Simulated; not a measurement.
# Sc on Cr(100): change of the work function, part 2 of 6

Wanted: Δφ(θ) for Sc/Cr(100), starting from the hollow site.

Plane-wave DFT, PBE, built-in PAW.

So far, work function, upper face (eV): step 2 (the clean slab) 3.70.

### 3. Adsorbate added, coverage 0.25 ML

System of this step: Sc/Cr(100). The cell holds 21 atoms: 20 Cr and 1 Sc. Its edges and angles: a = 5.760 Å, b = 5.760 Å, c = 26.225 Å, α = 90.0°, β = 90.0°, γ = 90.0°. Vacuum lies along c.

The clean slab as it ended is repeated in the plane and the adsorbate is set on one face; the cell's size fixes the coverage, and the k-mesh shrinks with it to keep the sampling density about even. Adsorbate and upper layers relax, since the dipole depends on the height.

File input.yaml:

```yaml
crystal:
  lattice:
    - [5.76, 0.0, 0.0]
    - [0.0, 5.76, 0.0]
    - [0.0, 0.0, 26.2247068985]
  atoms:
    - { symbol: Cr, position: [0.0, 0.0, 0.3431878204], spin: 2.6 }
    - { symbol: Cr, position: [0.25, 0.25, 0.3980978716], spin: -1.53 }
    - { symbol: Cr, position: [0.0, 0.0, 0.4527630922], spin: 1.28 }
    - { symbol: Cr, position: [0.25, 0.25, 0.5092287504], spin: -1.43 }
    - { symbol: Cr, position: [0.0, 0.0, 0.560499069], spin: 2.38 }
    - { symbol: Cr, position: [0.0, 0.5, 0.3431878204], spin: 2.6 }
    - { symbol: Cr, position: [0.25, 0.75, 0.3980978716], spin: -1.53 }
    - { symbol: Cr, position: [0.0, 0.5, 0.4527630922], spin: 1.28 }
    - { symbol: Cr, position: [0.25, 0.75, 0.5092287504], spin: -1.43 }
    - { symbol: Cr, position: [0.0, 0.5, 0.560499069], spin: 2.38 }
    - { symbol: Cr, position: [0.5, 0.0, 0.3431878204], spin: 2.6 }
    - { symbol: Cr, position: [0.75, 0.25, 0.3980978716], spin: -1.53 }
    - { symbol: Cr, position: [0.5, 0.0, 0.4527630922], spin: 1.28 }
    - { symbol: Cr, position: [0.75, 0.25, 0.5092287504], spin: -1.43 }
    - { symbol: Cr, position: [0.5, 0.0, 0.560499069], spin: 2.38 }
    - { symbol: Cr, position: [0.5, 0.5, 0.3431878204], spin: 2.6 }
    - { symbol: Cr, position: [0.75, 0.75, 0.3980978716], spin: -1.53 }
    - { symbol: Cr, position: [0.5, 0.5, 0.4527630922], spin: 1.28 }
    - { symbol: Cr, position: [0.75, 0.75, 0.5092287504], spin: -1.43 }
    - { symbol: Cr, position: [0.5, 0.5, 0.560499069], spin: 2.38 }
    - { symbol: Sc, position: [0.25, 0.25, 0.6568121796] }
magnetization:
  spin_polarized: true
kpoints:
  mp_grid: { grid: [5, 5, 1] }
hamiltonian:
  xc: pbe
scf:
  occupations: { method: fermi_dirac, width: 0.1 }
  convergence: { dr2_threshold: 1.0e-08 }
efield:
  axis: 3
  dipole_correction: true
  ramp_position: 0.97
  ramp_width: 0.06
relax:
  f_tol: 0.02
  max_steps: 60
  constraints: [{ sites: [0, 1, 5, 6, 10, 11, 15, 16] }]
output:
  bader: true
  dos: { projected: true, e_range: [-8, 4] }
  write_potential: true
  write_density: true
  volumetric_format: npy
  elf: true
```

The run is started by

```
$ dft run input.yaml --threads 4 --pin off --max-ram 12288MiB --backend cpu --events-out ev --progress --plain --runs-dir out
```

Numbers of over 12 decimals in the logs are rounded to 6 here.

The program printed:

```text
[...]
Crystal: 21 atoms, lattice volume = 870.073 Å³
Basis set: ecut = 420 eV, 17051 PW (Γ), exchange–correlation on 80×80×360 points (8 copies of the dense FFT grid, shifted against one another)
Bands: 197, of which v1, the nominal top of the filled ones, is band 146 counted from 1 (145 counted from 0)
Symmetry: 8 space group operations
k-points: 6 of 25
[...]
Starting moments: Σ|m| = 36.88 μB on 20 of 21 sites
[...]
SCF iter   1: F=—  HF=-69719.288285 eV  |F-HF|=—  |Δ(HF+E_count)|=         —  Δρ=5.41e-2 (↑5.41e-2 ↓5.25e-2)  dr2=1.70e2  dr2_m=9.11e-1  M=13.081 μB ∫|m|=29.989 μB  β_m=1.00  ethr=3.10e-3  p=-0.000 e·Å  D=-2.07e-7 V/Å  ΔV_dip=0.00 eV  dr2_dipole=6.32e0  V_vac-E_F(+/−)=6.06/6.06 eV  ⟨swp⟩=10.2  Hψ=11984  notcnv=0
[...]
SCF iter  21: F=-69676.748748 eV  HF=-69676.748748 eV  |F-HF|=7.71e-9  |Δ(HF+E_count)|=   1.46e-8  Δρ=6.43e-7 (↑6.43e-7 ↓3.43e-7)  dr2=9.56e-9  dr2_m=7.47e-10  M=16.782 μB ∫|m|=42.028 μB  ethr=2.90e-12  p=0.174 e·Å  D=3.63e-2 V/Å  ΔV_dip=-0.95 eV  dr2_dipole=1.19e-9  V_vac-E_F(+/−)=2.76/3.71 eV  ⟨swp⟩=6.4  Hψ=13622  notcnv=0
SCF 1 converged in 21 iterations: F = -69676.748748 eV  dr2 = 9.56e-9
[...]
relax step   1: F+E_penalty+E_count = -69676.74874752 eV  Δ(F+E_penalty+E_count) = +0.000e0 eV  max|allowed force component| = 1.797e0 eV/Å  Δτ_max = 0.0000 Å  (21 SCF iters, accepted)
[...]
SCF iter   1: F=—  HF=-69677.097175 eV  |F-HF|=—  |Δ(HF+E_count)|=         —  Δρ=2.78e-3 (↑2.78e-3 ↓2.17e-3)  dr2=2.07e-1  dr2_m=3.17e-2  M=16.631 μB ∫|m|=41.946 μB  β_m=1.00  ethr=5.77e-5  p=0.174 e·Å  D=3.63e-2 V/Å  ΔV_dip=-0.95 eV  dr2_dipole=1.60e-2  V_vac-E_F(+/−)=2.78/3.73 eV  ⟨swp⟩=1.9  Hψ=7771  notcnv=0
[...]
eigensolver tolerance schedule calibrated: the retry pair's looser diagonalisation under-reported the residual by θ = 0.19 (0.11/decade); ethr = c·dr2/N_el runs at the constant in force after the calibration composes with the one it found (an armed cap, an earlier calibration), c = 8.4e-2
[...]
SCF iter   2: F=—  HF=-69677.120323 eV  |F-HF|=—  |Δ(HF+E_count)|=   2.31e-2  Δρ=1.12e-3 (↑1.12e-3 ↓9.96e-4)  dr2=9.85e-2  dr2_m=8.42e-4  M=16.600 μB ∫|m|=41.973 μB  β_m=0.37  ethr=5.77e-5  p=0.184 e·Å  D=3.82e-2 V/Å  ΔV_dip=-1.00 eV  dr2_dipole=9.83e-3  V_vac-E_F(+/−)=2.73/3.73 eV  ⟨swp⟩=2.0  Hψ=4218  notcnv=0
[...]
SCF iter  14: F=-69677.114493 eV  HF=-69677.114493 eV  |F-HF|=2.49e-9  |Δ(HF+E_count)|=  2.91e-11  Δρ=2.37e-7 (↑1.75e-7 ↓2.37e-7)  dr2=2.38e-9  dr2_m=2.67e-11  M=16.631 μB ∫|m|=42.046 μB  ethr=1.83e-12  p=0.180 e·Å  D=3.74e-2 V/Å  ΔV_dip=-0.98 eV  dr2_dipole=1.06e-10  V_vac-E_F(+/−)=2.74/3.72 eV  ⟨swp⟩=6.6  Hψ=13212  notcnv=0
SCF 2 converged in 14 iterations: F = -69677.114493 eV  dr2 = 2.38e-9
relax step   2: F+E_penalty+E_count = -69677.11449258 eV  Δ(F+E_penalty+E_count) = -3.657e-1 eV  max|allowed force component| = 1.582e0 eV/Å  Δτ_max = 0.1949 Å  (14 SCF iters, accepted)
SCF iter   1: F=—  HF=-69677.399063 eV  |F-HF|=—  |Δ(HF+E_count)|=         —  Δρ=2.62e-3 (↑2.62e-3 ↓2.55e-3)  dr2=2.10e-1  dr2_m=3.38e-2  M=16.293 μB ∫|m|=41.787 μB  β_m=1.00  ethr=7.18e-4  p=0.180 e·Å  D=3.74e-2 V/Å  ΔV_dip=-0.98 eV  dr2_dipole=1.93e-2  V_vac-E_F(+/−)=2.75/3.73 eV  ⟨swp⟩=4.3  Hψ=5163  notcnv=0
[...]
SCF iter  13: F=-69677.408077 eV  HF=-69677.408077 eV  |F-HF|=3.00e-9  |Δ(HF+E_count)|=   1.05e-8  Δρ=5.99e-7 (↑3.66e-7 ↓5.99e-7)  dr2=7.19e-9  dr2_m=6.53e-10  M=16.189 μB ∫|m|=41.694 μB  ethr=3.44e-12  p=0.180 e·Å  D=3.75e-2 V/Å  ΔV_dip=-0.98 eV  dr2_dipole=4.11e-10  V_vac-E_F(+/−)=2.74/3.72 eV  ⟨swp⟩=6.5  Hψ=13599  notcnv=0
SCF 3 converged in 13 iterations: F = -69677.408077 eV  dr2 = 7.19e-9
relax step   3: F+E_penalty+E_count = -69677.40807734 eV  Δ(F+E_penalty+E_count) = -2.936e-1 eV  max|allowed force component| = 1.164e0 eV/Å  Δτ_max = 0.1957 Å  (13 SCF iters, accepted)
[...]
relax step   4: F+E_penalty+E_count = -69677.59924013 eV  Δ(F+E_penalty+E_count) = -1.912e-1 eV  max|allowed force component| = 6.211e-1 eV/Å  Δτ_max = 0.1950 Å  (14 SCF iters, accepted)
[...]
relax step   5: F+E_penalty+E_count = -69677.68099573 eV  Δ(F+E_penalty+E_count) = -8.176e-2 eV  max|allowed force component| = 1.520e-1 eV/Å  Δτ_max = 0.1965 Å  (14 SCF iters, accepted)
[...]
relax step   6: F+E_penalty+E_count = -69677.67598749 eV  Δ(F+E_penalty+E_count) = +5.008e-3 eV  max|allowed force component| = 2.402e-1 eV/Å  Δτ_max = 0.0729 Å  (15 SCF iters, rejected (line search))
[...]
relax step   7: F+E_penalty+E_count = -69677.69043969 eV  Δ(F+E_penalty+E_count) = -9.444e-3 eV  max|allowed force component| = 7.347e-2 eV/Å  Δτ_max = 0.0365 Å  (14 SCF iters, accepted)
[...]
relax step   8: F+E_penalty+E_count = -69677.69300334 eV  Δ(F+E_penalty+E_count) = -2.564e-3 eV  max|allowed force component| = 2.234e-2 eV/Å  Δτ_max = 0.0186 Å  (13 SCF iters, accepted)
SCF iter   1: F=—  HF=-69677.693657 eV  |F-HF|=—  |Δ(HF+E_count)|=         —  Δρ=1.64e-4 (↑1.51e-4 ↓1.64e-4)  dr2=2.16e-4  dr2_m=1.09e-4  M=14.382 μB ∫|m|=37.972 μB  β_m=1.00  ethr=1.32e-6  p=0.152 e·Å  D=3.16e-2 V/Å  ΔV_dip=-0.83 eV  dr2_dipole=8.80e-7  V_vac-E_F(+/−)=2.88/3.71 eV  ⟨swp⟩=2.0  Hψ=3644  notcnv=0
[...]
SCF iter  10: F=-69677.693177 eV  HF=-69677.693177 eV  |F-HF|=3.19e-9  |Δ(HF+E_count)|=  5.97e-10  Δρ=2.66e-7 (↑2.66e-7 ↓2.18e-7)  dr2=3.31e-9  dr2_m=6.75e-11  M=14.382 μB ∫|m|=37.982 μB  ethr=1.52e-12  p=0.152 e·Å  D=3.17e-2 V/Å  ΔV_dip=-0.83 eV  dr2_dipole=2.83e-10  V_vac-E_F(+/−)=2.88/3.71 eV  ⟨swp⟩=6.2  Hψ=13641  notcnv=0
SCF 9 converged in 10 iterations: F = -69677.693177 eV  dr2 = 3.31e-9
relax step   9: F+E_penalty+E_count = -69677.69317682 eV  Δ(F+E_penalty+E_count) = -1.735e-4 eV  max|allowed force component| = 1.674e-3 eV/Å  Δτ_max = 0.0027 Å  (10 SCF iters, accepted)
NSCF: frozen V_eff on 6 k-points
[...]
SCF converged after 10 iterations
Magnetization: 14.3820 μB (152.6910 up, 138.3090 down)
Absolute magnetization: 37.9870 μB (∫|ρ↑−ρ↓|, with the PAW one-centre terms)
[...]
Per-site moments (μB) at R_I (Å): [(2.593230, 1.028838), (-1.500148, 1.025131), (1.230400, 1.025131), (-1.155318, 1.006923), (1.818198, 0.995548), (2.593230, 1.028838), (-1.508269, 1.027219), (1.230400, 1.025131), (-1.205794, 1.002053), (1.818198, 0.995548), (2.593230, 1.028838), (-1.508269, 1.027219), (1.230400, 1.025131), (-1.205794, 1.002053), (1.818198, 0.995548), (2.593230, 1.028838), (-1.516886, 1.028838), (1.230400, 1.025131), (-1.156540, 0.995548), (1.818198, 0.995548), (0.178536, 1.117367)]
Free energy (F): -69677.693177 eV
[...]
Internal energy: -69677.083775 eV  (E = F + TS)
E sigma→0 (E₀):  -69677.388476 eV
Entropy (-TS):   -0.609402 eV (-29.019 meV/atom)
Fermi energy:    3.193212 eV
Dipole field:    D = 0.031670 V/Å  (p = 0.152279 e·Å, saw-weighted, corrected)
Work function:   Φ+ = 2.8751 eV   Φ− = 3.7056 eV
[...]
--- Forces (eV/Å), atoms counted from 1 ---
  atom   1  Cr     0.00021169     0.00021169     0.41457545
  atom   2  Cr    -0.00000000    -0.00000000    -0.38371246
  atom   3  Cr     0.00095541     0.00095541     0.00167369
  atom   4  Cr    -0.00000000    -0.00000000    -0.00017217
  atom   5  Cr    -0.00021048    -0.00021048    -0.00045833
  atom   6  Cr     0.00021169    -0.00021169     0.41457545
  atom   7  Cr    -0.00000000     0.00000000    -0.38169296
  atom   8  Cr     0.00095541    -0.00095541     0.00167369
  atom   9  Cr    -0.00000000     0.00000000     0.00002637
  atom  10  Cr    -0.00021048     0.00021048    -0.00045833
  atom  11  Cr    -0.00021169     0.00021169     0.41457545
  atom  12  Cr    -0.00000000     0.00000000    -0.38169296
  atom  13  Cr    -0.00095541     0.00095541     0.00167369
  atom  14  Cr     0.00000000     0.00000000     0.00002637
  atom  15  Cr     0.00021048    -0.00021048    -0.00045833
  atom  16  Cr    -0.00021169    -0.00021169     0.41457545
  atom  17  Cr    -0.00000000    -0.00000000    -0.51584541
  atom  18  Cr    -0.00095541    -0.00095541     0.00167369
  atom  19  Cr    -0.00000000    -0.00000000    -0.00013464
  atom  20  Cr     0.00021048     0.00021048    -0.00045833
  atom  21  Sc     0.00000000     0.00000000     0.00000202
  max |Σ_I F_I| component: 3.26e-5 eV/Å
--- Band table (eV; the first three rows and the last of 12) ---
  k-point 0 ↑: bands = [... 142 lower, 2.8049, 2.8135, 2.8236, 2.9446, 3.1433, 3.1452, 3.1465, 3.1835, ... 47 higher]
  k-point 1 ↑: bands = [... 142 lower, 2.6379, 2.7081, 2.8262, 2.8591, 2.9330, 2.9595, 3.0445, 3.1269, ... 47 higher]
  k-point 2 ↑: bands = [... 142 lower, 2.4318, 2.5213, 2.6572, 2.6656, 2.7959, 2.9140, 2.9758, 2.9884, ... 47 higher]
  k-point 5 ↓: bands = [... 142 lower, 3.7954, 3.9530, 3.9607, 4.0860, 4.0943, 4.1384, 4.1415, 4.1944, ... 47 higher]
--- Relaxed structure (9 steps of the walk, 8 accepted, 0 SCFs on fresh bases) ---
  F+E_penalty+E_count = -69677.69317682 eV   max|allowed force component| = 1.674e-3 eV/Å
  atoms:
    - { symbol: Cr, position: [0.0, 0.0, 0.343188] }
    - { symbol: Cr, position: [0.250000, 0.250000, 0.3980978716] }
    - { symbol: Cr, position: [0.000759117, 0.000759117, 0.452748] }
    - { symbol: Cr, position: [0.250000, 0.250000, 0.510555] }
    - { symbol: Cr, position: [-0.00502439, -0.00502439, 0.559433] }
    - { symbol: Cr, position: [0.0, 0.500000, 0.343188] }
    - { symbol: Cr, position: [0.250000, 0.75, 0.3980978716] }
    - { symbol: Cr, position: [0.000759117, 0.499241, 0.452748] }
    - { symbol: Cr, position: [0.250000, 0.75, 0.508957] }
    - { symbol: Cr, position: [-0.00502439, 0.505024, 0.559433] }
    - { symbol: Cr, position: [0.500000, 0.0, 0.343188] }
    - { symbol: Cr, position: [0.75, 0.250000, 0.3980978716] }
    - { symbol: Cr, position: [0.499241, 0.000759117, 0.452748] }
    - { symbol: Cr, position: [0.75, 0.250000, 0.508957] }
    - { symbol: Cr, position: [0.505024, -0.00502439, 0.559433] }
    - { symbol: Cr, position: [0.500000, 0.500000, 0.343188] }
    - { symbol: Cr, position: [0.75, 0.75, 0.3980978716] }
    - { symbol: Cr, position: [0.499241, 0.499241, 0.452748] }
    - { symbol: Cr, position: [0.75, 0.75, 0.507672] }
    - { symbol: Cr, position: [0.505024, 0.505024, 0.559433] }
    - { symbol: Sc, position: [0.250000, 0.250000, 0.625719] }
--- Bader charges: 21 sites ---
  site symbol  charge [e]  shift [e]    m [muB]
     0     Cr      0.0522     0.0002     3.0317
     1     Cr     -0.0662     0.0002    -1.6200
     2     Cr      0.0358     0.0001     1.3030
     3     Cr     -0.0218     0.0002    -1.2551
     4     Cr     -0.1659     0.0000     2.1139
     5     Cr      0.0522     0.0002     3.0317
     6     Cr     -0.0635     0.0002    -1.6285
     7     Cr      0.0358     0.0001     1.3030
     8     Cr     -0.0252     0.0002    -1.3004
     9     Cr     -0.1659     0.0000     2.1139
    10     Cr      0.0522     0.0002     3.0317
    11     Cr     -0.0635     0.0002    -1.6285
    12     Cr      0.0358     0.0001     1.3030
    13     Cr     -0.0251     0.0002    -1.3004
    14     Cr     -0.1659     0.0000     2.1139
    15     Cr      0.0522     0.0002     3.0317
    16     Cr     -0.0625     0.0002    -1.6362
    17     Cr      0.0358     0.0001     1.3030
    18     Cr     -0.0877     0.0004    -1.2446
    19     Cr     -0.1659     0.0000     2.1139
    20     Sc      0.7271     0.0004     0.2011
  estimated error of the sums over rays = 5.4e-4 e
```

It took 13 min on 4 threads of Intel Xeon Platinum 8124M at 3.00GHz (Skylake/Cascade Lake), shared host; peak memory 4.5 GiB; 48 min of CPU time.

The steps of the relaxation:

| step | energy less that of the first step (eV) | largest force component (eV/Å) |
| --- | --- | --- |
| 1 | 0.0000 | 1.7973 |
| 2 | -0.3657 | 1.5821 |
| 3 | -0.6593 | 1.1638 |
| 4 | -0.8505 | 0.6211 |
| 5 | -0.9322 | 0.1520 |
| 6 | -0.9272 | 0.2402 |
| 7 | -0.9417 | 0.0735 |
| 8 | -0.9443 | 0.0223 |
| 9 | -0.9444 | 0.0017 |

Relaxation step 6 was tried and not accepted.

Forces are held to the 8 operations that the run works with; a distortion that breaks them can't arise in this run.

The atoms that moved most (Å):

| atom | dx | dy | dz | length |
| --- | --- | --- | --- | --- |
| Sc21 | 0.000 | 0.000 | -0.815 | 0.815 |
| Cr20 | 0.029 | 0.029 | -0.028 | 0.050 |
| Cr15 | 0.029 | -0.029 | -0.028 | 0.050 |
| Cr10 | -0.029 | 0.029 | -0.028 | 0.050 |
| Cr5 | -0.029 | -0.029 | -0.028 | 0.050 |
| Cr19 | 0.000 | 0.000 | -0.041 | 0.041 |
| Cr4 | 0.000 | 0.000 | 0.035 | 0.035 |
| Cr9 | 0.000 | 0.000 | -0.007 | 0.007 |

Final coordinates:

```xyz
21
Lattice="5.7600 0.0000 0.0000 0.0000 5.7600 0.0000 0.0000 0.0000 26.2247" Properties=species:S:1:pos:R:3
Cr    0.0000    0.0000    9.0000
Cr    1.4400    1.4400   10.4400
Cr    0.0044    0.0044   11.8732
Cr    1.4400    1.4400   13.3892
Cr   -0.0289   -0.0289   14.6710
Cr    0.0000    2.8800    9.0000
Cr    1.4400    4.3200   10.4400
Cr    0.0044    2.8756   11.8732
Cr    1.4400    4.3200   13.3472
Cr   -0.0289    2.9089   14.6710
Cr    2.8800    0.0000    9.0000
Cr    4.3200    1.4400   10.4400
Cr    2.8756    0.0044   11.8732
Cr    4.3200    1.4400   13.3472
Cr    2.9089   -0.0289   14.6710
Cr    2.8800    2.8800    9.0000
Cr    4.3200    4.3200   10.4400
Cr    2.8756    2.8756   11.8732
Cr    4.3200    4.3200   13.3136
Cr    2.9089    2.9089   14.6710
Sc    1.4400    1.4400   16.4093
```

Numbers from this step:

```
energy at zero smearing        : -69677.3885 eV
total moment                   : 14.38 μB
work function, upper face      : 2.875 eV
work function, lower face      : 3.706 eV
dipole along the normal        : 0.1523 e·Å
step between the vacuum levels : -0.8305 eV
```

Running mean over 1.44 Å of the planar mean; the ramp of the sawtooth is left out. The electron's electrostatic potential energy less the Fermi level by z:

| z (Å) | electron's electrostatic potential energy less the Fermi level (eV) |
| --- | --- |
| 4 | 3.70 |
| 5 | 3.70 |
| 6 | 3.64 |
| 7 | 3.13 |
| 8 | -1.37 |
| 9 | -8.95 |
| 10 | -9.83 |
| 11 | -9.93 |
| 12 | -9.67 |
| 13 | -9.72 |
| 14 | -10.8 |
| 15 | -7.55 |
| 16 | -1.49 |
| 17 | 0.476 |
| 18 | 2.44 |
| 19 | 2.81 |
| 20 | 2.87 |
| 21 | 2.87 |
| 22 | 2.88 |
| 23 | 2.88 |

The density of states has structure finer than the step of the table below, so its rows give means over 0.25 eV, whole bins alone (the curve runs from -8 to 1.98 eV). Peaks (eV: height): total -2.020: 62.9, 0.990: 63.3, 1.080: 64.7, 1.230: 80.0, 1.500: 64.1, 1.590: 59.2, 1.710: 63.8; up -2.830: 31.3, -2.320: 44.0, -2.110: 34.4, -1.950: 35.9, 1.110: 31.8, 1.260: 32.5, 1.710: 41.0; down -2.020: 35.3, 0.990: 39.4, 1.050: 42.6, 1.230: 49.5, 1.290: 45.5, 1.500: 34.7, 1.590: 36.4.

Density of states against energy, zero at the Fermi level; means over each step; values in states/eV a cell:

| energy (eV) | total | up | down |
| --- | --- | --- | --- |
| -7.50 | 0 | 0 | 0 |
| -7.25 | 0.0376 | 0.0322 | 0.00537 |
| -7.00 | 1.11 | 0.604 | 0.509 |
| -6.75 | 1.21 | 0.598 | 0.611 |
| -6.50 | 1.44 | 0.755 | 0.680 |
| -6.25 | 2.28 | 1.06 | 1.22 |
| -6.00 | 0.981 | 0.479 | 0.502 |
| -5.75 | 0.825 | 0.475 | 0.350 |
| -5.50 | 3.65 | 2.40 | 1.25 |
| -5.25 | 2.90 | 0.861 | 2.04 |
| -5.00 | 3.01 | 2.28 | 0.728 |
| -4.75 | 3.49 | 1.06 | 2.43 |
| -4.50 | 4.17 | 2.90 | 1.27 |
| -4.25 | 8.23 | 3.13 | 5.10 |
| -4.00 | 10.1 | 6.78 | 3.36 |
| -3.75 | 18.0 | 9.87 | 8.10 |
| -3.50 | 21.0 | 11.5 | 9.52 |
| -3.25 | 26.6 | 16.3 | 10.3 |
| -3.00 | 26.7 | 13.0 | 13.8 |
| -2.75 | 30.2 | 13.1 | 17.1 |
| -2.50 | 27.0 | 17.2 | 9.84 |
| -2.25 | 30.8 | 18.3 | 12.5 |
| -2.00 | 43.3 | 26.9 | 16.4 |
| -1.75 | 36.1 | 20.6 | 15.5 |
| -1.50 | 34.8 | 17.5 | 17.2 |
| -1.25 | 37.8 | 18.9 | 18.9 |
| -1.00 | 38.8 | 21.8 | 17.0 |
| -0.75 | 36.0 | 20.2 | 15.8 |
| -0.50 | 19.7 | 12.3 | 7.38 |
| -0.25 | 19.4 | 13.0 | 6.35 |
| 0.00 | 19.5 | 11.1 | 8.39 |
| 0.25 | 14.5 | 10.1 | 4.41 |
| 0.50 | 24.2 | 10.8 | 13.4 |
| 0.75 | 20.5 | 7.73 | 12.8 |
| 1.00 | 47.6 | 20.2 | 27.4 |
| 1.25 | 62.9 | 26.9 | 36.0 |
| 1.50 | 52.2 | 22.8 | 29.4 |
| 1.75 | 42.6 | 21.6 | 21.0 |

Projected DOS per atom over height of the atomic layer and energy from the Fermi level. Layers: Cr4 Cr4 Cr4 Cr4 Cr4 Sc from below.

Ten even steps from '_' (0.00 states/eV) to '@' (5.12 states/eV), each cell a mean:
```
----------@@
==++**++==**
--::--::::::
::......::==
..__..__::--
::......::::
==--::::--::
----------..
--------==..
::--::--::__
::--::--::__
..::::::::__
__::::::..__
____..______
____________
____________
____________
____________
____________
____________
____________
____________
```
Columns: height of the atomic layer (Å) from 9 to 16.4 (not evenly spaced); rows upwards: energy from the Fermi level (eV) from -7.96 to 1.95.

Projected DOS per atom, spin up over height of the atomic layer and energy from the Fermi level. Layers: Cr4 Cr4 Cr4 Cr4 Cr4 Sc from below.

Values in states/eV, 22 rows by 6 columns, each cell a mean:
```
0.35 1.31 0.50 1.31 0.60 3.54
0.44 1.64 1.46 1.72 0.82 2.23
0.30 0.94 0.57 0.96 0.32 0.38
0.69 0.55 0.28 0.40 0.52 0.55
0.82 0.32 0.44 0.25 0.67 0.64
0.92 0.31 0.70 0.32 1.05 0.67
1.76 0.42 0.85 0.51 1.37 0.57
1.39 0.46 0.91 0.47 1.18 0.42
1.67 0.66 1.37 0.79 1.61 0.46
1.13 0.56 0.87 0.63 0.99 0.15
0.80 0.47 0.54 0.47 0.64 0.12
0.81 0.57 0.86 0.61 0.72 0.18
0.36 0.43 0.82 0.50 0.42 0.12
0.17 0.17 0.35 0.19 0.17 0.06
0.09 0.11 0.13 0.11 0.09 0.03
0.07 0.10 0.09 0.10 0.07 0.03
0.07 0.10 0.09 0.10 0.07 0.02
0.01 0.03 0.04 0.03 0.01 0.00
0.02 0.06 0.08 0.06 0.02 0.01
0.01 0.04 0.05 0.04 0.01 0.00
0.00 0.00 0.00 0.00 0.00 0.00
0.00 0.00 0.00 0.00 0.00 0.00
```
Columns: height of the atomic layer (Å) from 9 to 16.4 (not evenly spaced); rows upwards: energy from the Fermi level (eV) from -7.96 to 1.95.

Projected DOS per atom, spin down over height of the atomic layer and energy from the Fermi level. Layers: Cr4 Cr4 Cr4 Cr4 Cr4 Sc from below.

Ten even steps from '_' (0.00 states/eV) to '@' (2.02 states/eV), each cell a mean:
```
**--++--**##
%%++@@******
**::**::====
::__....--##
____..__--++
..::..::::::
::++--++----
::**--++--..
..++::**::__
..++::==..__
::**::++::__
__--::--..__
__--::::____
__......____
____________
____________
____________
____________
____________
____________
____________
____________
```
Columns: height of the atomic layer (Å) from 9 to 16.4 (not evenly spaced); rows upwards: energy from the Fermi level (eV) from -7.96 to 1.95.

Site moment by atom:

| atom | site moment (μB) |
| --- | --- |
| Cr1 | 2.59 |
| Cr2 | -1.50 |
| Cr3 | 1.23 |
| Cr4 | -1.16 |
| Cr5 | 1.82 |
| Cr6 | 2.59 |
| Cr7 | -1.51 |
| Cr8 | 1.23 |
| Cr9 | -1.21 |
| Cr10 | 1.82 |
| Cr11 | 2.59 |
| Cr12 | -1.51 |
| Cr13 | 1.23 |
| Cr14 | -1.21 |
| Cr15 | 1.82 |
| Cr16 | 2.59 |
| Cr17 | -1.52 |
| Cr18 | 1.23 |
| Cr19 | -1.16 |
| Cr20 | 1.82 |
| Sc21 | 0.18 |

[end of part 2 of 6]

[Logs are printed without paths, hosts, clocks, repeated set-up lines and the standing remarks that a program may print on its own settings, such as how far it seeks lower states.]

[Hosts, paths, dates, database ids (printed as entryN), source tags and the programs' standing remarks are cut or masked in the printed files.]

[Maps of the electrostatic potential energy from the program leave out the sawtooth potential of an applied field or a dipole correction, so their vacuum need not be flat; planar profiles and work functions include it.]
